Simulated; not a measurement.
# Ti2C(OH)2 MXene monolayer in a perpendicular field, part 2 of 5

Aim: how the Ti2C(OH)2 MXene monolayer screens a field along its normal, and what the field does to its bands. A positive field points along +c.

Plane-wave DFT, PBE-D3(BJ), built-in PAW (set soft_1); PAW set soft_1 (the session's first sound run).

So far. Step 2 (Relaxation): The lattice constant a goes from 3.100 to 3.039 Å.

### 3. Atoms held, field 0

A sawtooth potential applies the field, turning back in the middle of the vacuum. With the dipole correction the typed value is the field outside the slab. The induced dipole is small, so the SCF threshold is tight.

The cell differs from the one that the last finished run ended in (c 44.203 → 24.782 Å).

input.yaml

```yaml
crystal:
  lattice:
    - [3.0386473194, 0.0, 0.0]
    - [-1.5193236597, 2.6315457717, 0.0]
    - [0.0, 0.0, 24.7821171797]
  atoms:
    - { symbol: H, position: [0.3333333333, 0.6666666667, 0.3631650974] }
    - { symbol: O, position: [0.3333333333, 0.6666666667, 0.4024046563] }
    - { symbol: Ti, position: [0.6666666667, 0.3333333333, 0.4535429129] }
    - { symbol: C, position: [0.0, 0.0, 0.5] }
    - { symbol: Ti, position: [0.3333333333, 0.6666666667, 0.5464570871] }
    - { symbol: O, position: [0.6666666667, 0.3333333333, 0.5975953437] }
    - { symbol: H, position: [0.6666666667, 0.3333333333, 0.6368349026] }
kpoints:
  mp_grid: { grid: [18, 18, 1] }
  band_path:
    path: [[0, 0, 0], [0.5, 0, 0], [0.33333333, 0.33333333, 0], [0, 0, 0]]
    npoints: 16
hamiltonian:
  xc: pbe
  dispersion: d3bj
  pseudopotentials: { kind: paw, paw: { folder: soft_1 } }
scf:
  occupations: { method: fermi_dirac, width: 0.05 }
  convergence: { dr2_threshold: 1.0e-10 }
efield:
  axis: 3
  dipole_correction: true
  ramp_position: 0.97
  ramp_width: 0.06
  amplitude: 0
output:
  dos: { projected: true, e_range: [-6, 5] }
  bader: true
  write_potential: true
  write_density: true
  volumetric_format: npy
  elf: true
```

Run with:

```bash
> dft run input.yaml --threads 4 --pin off --max-ram 6144MiB --backend cpu --events-out ev --progress --plain --runs-dir out
```

Numbers of over 12 decimals in the logs are rounded to 6 here.

Log:

```text
[...]
Crystal: 7 atoms, lattice volume = 198.166 Å³
Basis set: ecut = 420 eV, 3851 PW (Γ)
Bands: 28, of which v1, the nominal top of the filled ones, is band 21 counted from 1 (20 counted from 0)
Symmetry: 6 space group operations
k-points: 37 of 324 (time reversal used)
[...]
SCF iter   1: F=—  HF=-6431.447993 eV  |F-HF|=—  |Δ(HF+E_count)|=         —  Δρ=1.01e-1  dr2=3.20e1  ethr=3.10e-3  p=0.000 e·Å  D=4.81e-14 V/Å  ΔV_dip=-0.00 eV  dr2_dipole=2.22e-9  V_vac-E_F(+/−)=7.92/7.92 eV  ⟨swp⟩=8.9  Hψ=5471  notcnv=0  defer=2
efield: sawtooth ramp at fractional position 0.9700 (set: `efield.ramp_position`, or a place that a band, a saddle search or an elastic batch's reference lends), width 0.0600; the density the first Hamiltonian is built on has a dipole p = 0.000 e·Å; the dipole correction subtracts the counter field D = 4.81e-14 V/Å, which shifts the + side's vacuum level by -0.00 eV against the − side's; the planar-averaged density in the ramp window peaks in size at 1.2e-6 e/Å³
[...]
SCF iter   2: F=—  HF=-6460.721465 eV  |F-HF|=—  |Δ(HF+E_count)|=    2.93e1  Δρ=1.95e-1  dr2=1.88e3  ethr=3.10e-3  p=-0.000 e·Å  D=-9.33e-5 V/Å  ΔV_dip=0.00 eV  dr2_dipole=1.70e-4  V_vac-E_F(+/−)=-4.09/-4.09 eV  ⟨swp⟩=15.7  Hψ=11198  notcnv=0  defer=52  recentre
[...]
SCF iter  28: F=-6423.068798 eV  HF=-6423.068798 eV  |F-HF|=4.82e-11  |Δ(HF+E_count)|=  2.55e-11  Δρ=6.69e-8  dr2=1.07e-11  ethr=1.00e-12  p=0.000 e·Å  D=3.82e-7 V/Å  ΔV_dip=-0.00 eV  dr2_dipole=5.45e-13  V_vac-E_F(+/−)=1.97/1.97 eV  ⟨swp⟩=12.7  Hψ=4749  notcnv=0
SCF 1 converged in 28 iterations: F = -6423.068798 eV  dr2 = 1.07e-11
[...]
NSCF: frozen V_eff on 49 k-points
efield: sawtooth ramp at fractional position 0.9700 (kept from the solve that this one continues, or follows in the run), width 0.0600; the density the first Hamiltonian is built on has a dipole p = 0.000 e·Å; the dipole correction subtracts the counter field D = 3.82e-7 V/Å, which shifts the + side's vacuum level by -0.00 eV against the − side's; the planar-averaged density in the ramp window peaks in size at 4.5e-6 e/Å³
[...]
SCF converged after 28 iterations
Free energy (F): -6423.068798 eV
[...]
Internal energy: -6423.049974 eV  (E = F + TS)
E sigma→0 (E₀):  -6423.059386 eV
Entropy (-TS):   -0.018824 eV (-2.689 meV/atom)
Fermi energy:    2.296987 eV
Dipole field:    D = -0.000001 V/Å  (p = -0.000001 e·Å, saw-weighted, corrected)
Work function:   Φ+ = 1.9687 eV   Φ− = 1.9687 eV
Levels:          The Fermi level and band energies are counted from a zero that moves with the ramp; work functions are not
[...]
--- Band table (eV; the first three rows and the last of 37) ---
  k-point 0: bands = [... 17 lower, -1.9464, 0.1120, 0.1120, 2.0258, 2.3044, 2.3888, 2.3888, 2.5100, ... 3 higher]
  k-point 1: bands = [... 17 lower, -1.8489, -0.0590, 0.0623, 2.0668, 2.3123, 2.3626, 2.4548, 2.5997, ... 3 higher]
  k-point 2: bands = [... 17 lower, -1.6798, -0.4777, -0.0600, 2.0678, 2.2623, 2.4643, 2.6319, 2.8450, ... 3 higher]
  k-point 36: bands = [... 17 lower, -2.0055, -2.0055, -1.0597, 3.0430, 3.3735, 3.3735, 4.2956, 4.2956, ... 3 higher]
--- Bader charges: 7 sites ---
  site symbol  charge [e]  shift [e]
     0      H      0.4937     0.0040
     1      O     -1.2615     0.0044
     2     Ti      1.7252     0.0014
     3      C     -1.9149     0.0021
     4     Ti      1.7252     0.0014
     5      O     -1.2615     0.0044
     6      H      0.4937     0.0040
  estimated error of the sums over rays = 6.8e-4 e
```

The job ended after 41 s (4 threads of Arm Neoverse V1, shared host; peak memory 0.6 GiB).

The column dr2 measures how far the density is from self-consistency, as an energy; F and HF (Harris–Foulkes) agree once it is small.

This step gave:

```
energy at zero smearing   : -6423.0594 eV
work function, upper face : 1.969 eV
dipole along the normal   : -6.74e-7 e·Å
```

Running mean over a fixed 2.6 Å (it still follows the layers) of the planar mean; the ramp of the sawtooth is left out. Table of electron's electrostatic potential energy less the Fermi level by z:

z (Å), electron's electrostatic potential energy less the Fermi level (eV) and a bar from the least value:
```
      3.5        2.0 ##############################
      4.0        2.0 ##############################
      4.5        2.0 ##############################
      5.0        1.9 ##############################
      5.5        1.9 ##############################
      6.0        1.9 ##############################
      6.5        1.8 ##############################
      7.0        1.6 #############################
      7.5        1.2 ############################
      8.0        0.7 ###########################
      8.5       -0.2 #########################
      9.0       -1.8 #####################
      9.5       -3.6 #################
     10.0       -6.2 ###########
     10.5       -8.3 #######
     11.0       -9.7 ###
     11.5      -10.3 ##
     12.0      -10.9 #
     12.5      -11.2 
     13.0      -10.7 #
     13.5      -10.1 ##
     14.0       -9.2 #####
     14.5       -7.5 ########
     15.0       -5.0 ##############
     15.5       -2.7 ###################
     16.0       -1.1 #######################
     16.5        0.3 ##########################
     17.0        0.9 ############################
     17.5        1.4 #############################
     18.0        1.7 #############################
     18.5        1.8 ##############################
     19.0        1.9 ##############################
     19.5        1.9 ##############################
     20.0        1.9 ##############################
     20.5        2.0 ##############################
     21.0        2.0 ##############################
     21.5        2.0 ##############################
```

The density of states has structure finer than the step of the table below, so its rows give means over 0.25 eV, whole bins alone (the curve runs from -6 to 1.42 eV). Peaks (eV: height): -5.170: 15.4, -4.460: 7.08, -3.790: 3.78, -3.570: 6.97, -3.380: 17.9, 0.010: 4.87, 0.420: 3.53.

The density of states by energy, zero at the Fermi level; means over each step:

energy (eV), density of states (states/eV a cell) and a bar:
```
    -5.75        2.6 #########
    -5.50        4.0 #############
    -5.25        8.9 ##############################
    -5.00        2.9 ##########
    -4.75        0.5 ##
    -4.50        4.0 #############
    -4.25        1.4 #####
    -4.00        1.8 ######
    -3.75        2.2 ########
    -3.50        5.5 ###################
    -3.25        2.8 #########
    -3.00        1.6 #####
    -2.75        2.3 ########
    -2.50        0.9 ###
    -2.25        0.4 #
    -2.00        0.0 
    -1.75        0.4 #
    -1.50        0.7 ##
    -1.25        0.8 ###
    -1.00        0.9 ###
    -0.75        1.1 ####
    -0.50        1.5 #####
    -0.25        1.4 #####
     0.00        2.1 #######
     0.25        2.5 #########
     0.50        2.6 #########
     0.75        2.3 ########
     1.00        2.6 #########
     1.25        2.7 #########
```

Projected DOS per atom over height of the atomic layer and energy from the Fermi level. Layers: H O Ti C Ti O H from below.

Ten even steps from '0' (0.00 states/eV) to '9' (2.94 states/eV), each cell a mean:
```
0030300
0020200
0020200
0020200
0010100
0020200
0010100
0010100
0010100
0000000
0000000
0001000
0013100
0012100
0039300
0013100
0012100
0016100
0100010
0910190
0600060
0300030
```
Columns: height of the atomic layer (Å) from 9 to 15.8 (not evenly spaced); rows upwards: energy from the Fermi level (eV) from -5.96 to 1.42.

Electronic bands along the path, in eV, zero at the Fermi level:

| point | band 18 | band 19 | band 20 | band 21 | band 22 | band 23 | band 24 | band 25 |
| --- | --- | --- | --- | --- | --- | --- | --- | --- |
| Γ | -4.24 | -2.19 | -2.19 | -0.27 | 0.01 | 0.09 | 0.09 | 0.21 |
| halfway | -3.98 | -3.63 | -2.65 | -1.00 | 0.67 | 0.87 | 1.04 | 1.37 |
| M | -4.69 | -3.37 | -2.68 | -1.86 | 1.59 | 2.04 | 2.42 | 2.44 |
| halfway | -4.53 | -3.67 | -3.36 | -0.65 | 1.52 | 1.67 | 1.96 | 2.35 |
| K | -4.30 | -4.30 | -3.36 | 0.75 | 1.08 | 1.08 | 2.00 | 2.00 |
| halfway | -4.09 | -3.60 | -3.15 | -0.32 | 0.03 | 1.11 | 1.49 | 1.68 |
| Γ | -4.24 | -2.19 | -2.19 | -0.27 | 0.01 | 0.09 | 0.09 | 0.21 |

ELF in the ca plane at fractional y = 0.333, with atoms of Ti and O and H within 0.2 Å of it. It is the smooth field of the valence electrons, not physical close to the nuclei.

Values, 5 rows by 16 columns, each cell a mean:
```
0.01 0.07 0.13 0.06 0.02 0.09 0.18 0.53 0.30 0.21 0.50 0.71 0.49 0.05 0.11 0.11
0.01 0.07 0.13 0.05 0.01 0.02 0.23 0.69 0.32 0.19 0.59 0.68 0.84 0.09 0.10 0.11
0.01 0.07 0.13 0.05 0.02 0.10 0.20 0.54 0.29 0.20 0.50 0.70 0.50 0.06 0.11 0.11
0.01 0.07 0.13 0.05 0.07 0.32 0.51 0.18 0.60 0.26 0.16 0.22 0.05 0.03 0.12 0.10
0.01 0.07 0.13 0.05 0.07 0.33 0.52 0.18 0.61 0.25 0.14 0.20 0.04 0.03 0.12 0.10
```
Columns run along c (16.0 Å, from fractional 0.15 to 0.80 of the cell), rows up along a (3.0 Å). Atoms in or near the plane, at fractional coordinates: Ti at (0.45, 0.67), O at (0.60, 0.67), H at (0.64, 0.67).

Electrostatic potential energy in the ca plane at fractional y = 0.333, with atoms of Ti and O and H within 0.2 Å of it. With pseudopotentials it is smooth inside the atoms' cores, unlike the true potential.

Ten even steps from '0' (-38 eV) to '9' (4 eV), each cell a mean:
```
99999999999999999999999986324799988877899999
99999999999999999999999972000489999610356899
99999999999999999999999961000389999400002899
99999999999999999999999973000589999621467899
99999999999999999999999987435799888888999999
99999999999999999999999999888988766899999999
99999999999999999999999999999988655799999999
99999999999999999999999998878888767899999999
```
Columns run along c (16.0 Å, from fractional 0.06 to 0.71 of the cell; values clipped at the 3rd and 97th percentile), rows up along a (3.0 Å). Atoms in or near the plane, at fractional coordinates: Ti at (0.45, 0.67), O at (0.60, 0.67), H at (0.64, 0.67).

Valence density in the ca plane at fractional y = 0.333, with atoms of Ti and O and H within 0.2 Å of it. It is the smooth field of the valence electrons, not physical close to the nuclei.

Ten steps, logarithmic in the rise over the least value, from '0' (0 e/Å³) to '9' (11 e/Å³), each cell a mean:
```
00000011235653322223453210000000000000000000
00000001258985222125786531000000000000000000
00000001269985221136897641000000000000000000
00000001258874222125776431000000000000000000
00000012234543322223443210000000000000000000
00000123322233333332221000000000000000000000
00000123322223434432110000000000000000000000
00000122322233333332221100000000000000000000
```
Columns run along c (16.0 Å, from fractional 0.29 to 0.94 of the cell), rows up along a (3.0 Å). Atoms in or near the plane, at fractional coordinates: Ti at (0.45, 0.67), O at (0.60, 0.67), H at (0.64, 0.67).

The work function of the upper face is 1.97 eV.

### 4. Single point, field 0.03 V/Å

input.yaml: that of step 3 with these lines changed.

```diff
@@ -30,6 +30,4 @@
   ramp_width: 0.06
-  amplitude: 0
+  amplitude: 0.03
 output:
-  dos: { projected: true, e_range: [-6, 5] }
-  bader: true
   write_potential: true
@@ -37,2 +35 @@
   volumetric_format: npy
-  elf: true
```

Log:

```text
[...]
Crystal: 7 atoms, lattice volume = 198.166 Å³
Basis set: ecut = 420 eV, 3851 PW (Γ)
Bands: 28, of which v1, the nominal top of the filled ones, is band 21 counted from 1 (20 counted from 0)
Symmetry: 6 space group operations
k-points: 37 of 324 (time reversal used)
[...]
k-point 0: bands = [... 17 lower, -1.9472, 0.1112, 0.1112, 2.0250, 2.3037, 2.3880, 2.3880, 2.5095, ... 3 higher]
  k-point 1: bands = [... 17 lower, -1.8497, -0.0597, 0.0615, 2.0660, 2.3115, 2.3620, 2.4540, 2.5991, ... 3 higher]
  k-point 2: bands = [... 17 lower, -1.6806, -0.4784, -0.0607, 2.0670, 2.2615, 2.4637, 2.6312, 2.8444, ... 3 higher]
  k-point 36: bands = [... 17 lower, -2.0066, -2.0058, -1.0605, 3.0422, 3.3725, 3.3730, 4.2948, 4.2949, ... 3 higher]
[key lines of the parts left out:]
SCF converged after 28 iterations
Free energy (F): -6423.069062 eV
Fermi energy:    2.296238 eV
Dipole field:    D = 0.016025 V/Å  (p = 0.017550 e·Å, saw-weighted, corrected)
```

Wall time 19 s (4 threads); peak memory 0.57 GiB.

The dipole is 0.0175 e·Å.

### 5. Single point, field -0.03 V/Å

input.yaml: that of step 4 with these lines changed.

```diff
@@ -30,3 +30,3 @@
   ramp_width: 0.06
-  amplitude: 0.03
+  amplitude: -0.03
 output:
```

Log:

```text
[...]
Crystal: 7 atoms, lattice volume = 198.166 Å³
Basis set: ecut = 420 eV, 3851 PW (Γ)
Bands: 28, of which v1, the nominal top of the filled ones, is band 21 counted from 1 (20 counted from 0)
Symmetry: 6 space group operations
k-points: 37 of 324 (time reversal used)
[...]
k-point 0: bands = [... 17 lower, -1.9472, 0.1112, 0.1112, 2.0250, 2.3037, 2.3880, 2.3880, 2.5095, ... 3 higher]
  k-point 1: bands = [... 17 lower, -1.8497, -0.0597, 0.0615, 2.0660, 2.3115, 2.3620, 2.4540, 2.5991, ... 3 higher]
  k-point 2: bands = [... 17 lower, -1.6806, -0.4784, -0.0607, 2.0670, 2.2615, 2.4637, 2.6312, 2.8444, ... 3 higher]
  k-point 36: bands = [... 17 lower, -2.0066, -2.0058, -1.0605, 3.0422, 3.3725, 3.3730, 4.2948, 4.2949, ... 3 higher]
[key lines of the parts left out:]
SCF converged after 28 iterations
Free energy (F): -6423.069062 eV
Fermi energy:    2.296236 eV
Dipole field:    D = -0.016030 V/Å  (p = -0.017555 e·Å, saw-weighted, corrected)
```

Wall time 19 s (4 threads); peak memory 0.57 GiB.

The dipole is -0.0176 e·Å.

### 6. Atoms held, field 0.15 V/Å

input.yaml: that of step 5 with these lines changed.

```diff
@@ -28,5 +28,5 @@
   dipole_correction: true
-  ramp_position: 0.97
-  ramp_width: 0.06
-  amplitude: -0.03
+  ramp_position: 0.9197
+  ramp_width: 0.1606
+  amplitude: 0.15
 output:
```

Log:

```text
[...]
Crystal: 7 atoms, lattice volume = 198.166 Å³
Basis set: ecut = 420 eV, 3851 PW (Γ)
Bands: 28, of which v1, the nominal top of the filled ones, is band 21 counted from 1 (20 counted from 0)
Symmetry: 6 space group operations
k-points: 37 of 324 (time reversal used)
[...]
k-point 0: bands = [... 17 lower, -1.9651, 0.0931, 0.0931, 2.0058, 2.2864, 2.3700, 2.3700, 2.4979, ... 3 higher]
  k-point 1: bands = [... 17 lower, -1.8677, -0.0778, 0.0434, 2.0472, 2.2927, 2.3464, 2.4359, 2.5860, ... 3 higher]
  k-point 2: bands = [... 17 lower, -1.6986, -0.4965, -0.0788, 2.0492, 2.2427, 2.4492, 2.6131, 2.8289, ... 3 higher]
  k-point 36: bands = [... 17 lower, -2.0261, -2.0224, -1.0786, 3.0241, 3.3535, 3.3560, 4.2767, 4.2770, ... 3 higher]
[key lines of the parts left out:]
SCF converged after 33 iterations
Free energy (F): -6423.075373 eV
Fermi energy:    2.278422 eV
Dipole field:    D = 0.080057 V/Å  (p = 0.087673 e·Å, saw-weighted, corrected)
```

Wall time 21 s (4 threads); peak memory 0.57 GiB; 83 s of CPU time.

The dipole is 0.0877 e·Å.

### 7. Atoms held, field 0.25 V/Å

input.yaml: that of step 6 with these lines changed.

```diff
@@ -30,3 +30,3 @@
   ramp_width: 0.1606
-  amplitude: 0.15
+  amplitude: 0.25
 output:
```

Log:

```text
[...]
Crystal: 7 atoms, lattice volume = 198.166 Å³
Basis set: ecut = 420 eV, 3851 PW (Γ)
Bands: 28, of which v1, the nominal top of the filled ones, is band 21 counted from 1 (20 counted from 0)
Symmetry: 6 space group operations
k-points: 37 of 324 (time reversal used)
[...]
k-point 0: bands = [... 17 lower, -1.9996, 0.0584, 0.0584, 1.9693, 2.2528, 2.3353, 2.3353, 2.4756, ... 3 higher]
  k-point 1: bands = [... 17 lower, -1.9022, -0.1125, 0.0087, 2.0114, 2.2569, 2.3158, 2.4012, 2.5611, ... 3 higher]
  k-point 2: bands = [... 17 lower, -1.7332, -0.5311, -0.1135, 2.0150, 2.2069, 2.4210, 2.5784, 2.7991, ... 3 higher]
  k-point 36: bands = [... 17 lower, -2.0618, -2.0559, -1.1133, 2.9894, 3.3182, 3.3221, 4.2421, 4.2425, ... 3 higher]
[key lines of the parts left out:]
SCF converged after 39 iterations
Free energy (F): -6423.087067 eV
Fermi energy:    2.244193 eV
Dipole field:    D = 0.133563 V/Å  (p = 0.146269 e·Å, saw-weighted, corrected)
```

Elapsed: 23 s, on 4 threads; peak memory 0.57 GiB; 89 s of CPU time.

The dipole is 0.146 e·Å.

### 8. Single point, field -0.25 V/Å

input.yaml: that of step 7 with these lines changed.

```diff
@@ -30,4 +30,6 @@
   ramp_width: 0.1606
-  amplitude: 0.25
+  amplitude: -0.25
 output:
+  dos: { projected: true, e_range: [-6, 5] }
+  bader: true
   write_potential: true
@@ -35 +37,2 @@
   volumetric_format: npy
+  elf: true
```

Log:

```text
[...]
Crystal: 7 atoms, lattice volume = 198.166 Å³
Basis set: ecut = 420 eV, 3851 PW (Γ)
Bands: 28, of which v1, the nominal top of the filled ones, is band 21 counted from 1 (20 counted from 0)
Symmetry: 6 space group operations
k-points: 37 of 324 (time reversal used)
[...]
k-point 36: bands = [... 17 lower, -2.0618, -2.0559, -1.1133, 2.9894, 3.3182, 3.3221, 4.2421, 4.2425, ... 3 higher]
--- Bader charges: 7 sites ---
  site symbol  charge [e]  shift [e]
     0      H      0.5053     0.0040
     1      O     -1.2594     0.0044
     2     Ti      1.7228     0.0014
     3      C     -1.9149     0.0021
     4     Ti      1.7275     0.0014
     5      O     -1.2631     0.0045
     6      H      0.4819     0.0041
  estimated error of the sums over rays = 6.7e-4 e
[key lines of the parts left out:]
SCF converged after 38 iterations
Free energy (F): -6423.087067 eV
Fermi energy:    2.244192 eV
Dipole field:    D = -0.133556 V/Å  (p = -0.146262 e·Å, saw-weighted, corrected)
```

It took 43 s on 4 threads; peak memory 0.58 GiB; 2.8 min of CPU time.

The dipole is -0.146 e·Å.

(Continued in part 3 of 5.)

[Logs are printed without paths, hosts, clocks, repeated set-up lines and the standing remarks that a program may print on its own settings, such as how far it seeks lower states.]

[Hosts, paths, dates, database ids (printed as entryN), source tags and the programs' standing remarks are cut or masked in the printed files.]

[Maps of the electrostatic potential energy from the program leave out the sawtooth potential of an applied field or a dipole correction, so their vacuum need not be flat; planar profiles and work functions include it.]

[The density of states shown here was stored with 400 of the rows of the run's finer table, so its peaks can read low, often by over a quarter, or be missed, and its means over a window can be off by a tenth or more.]
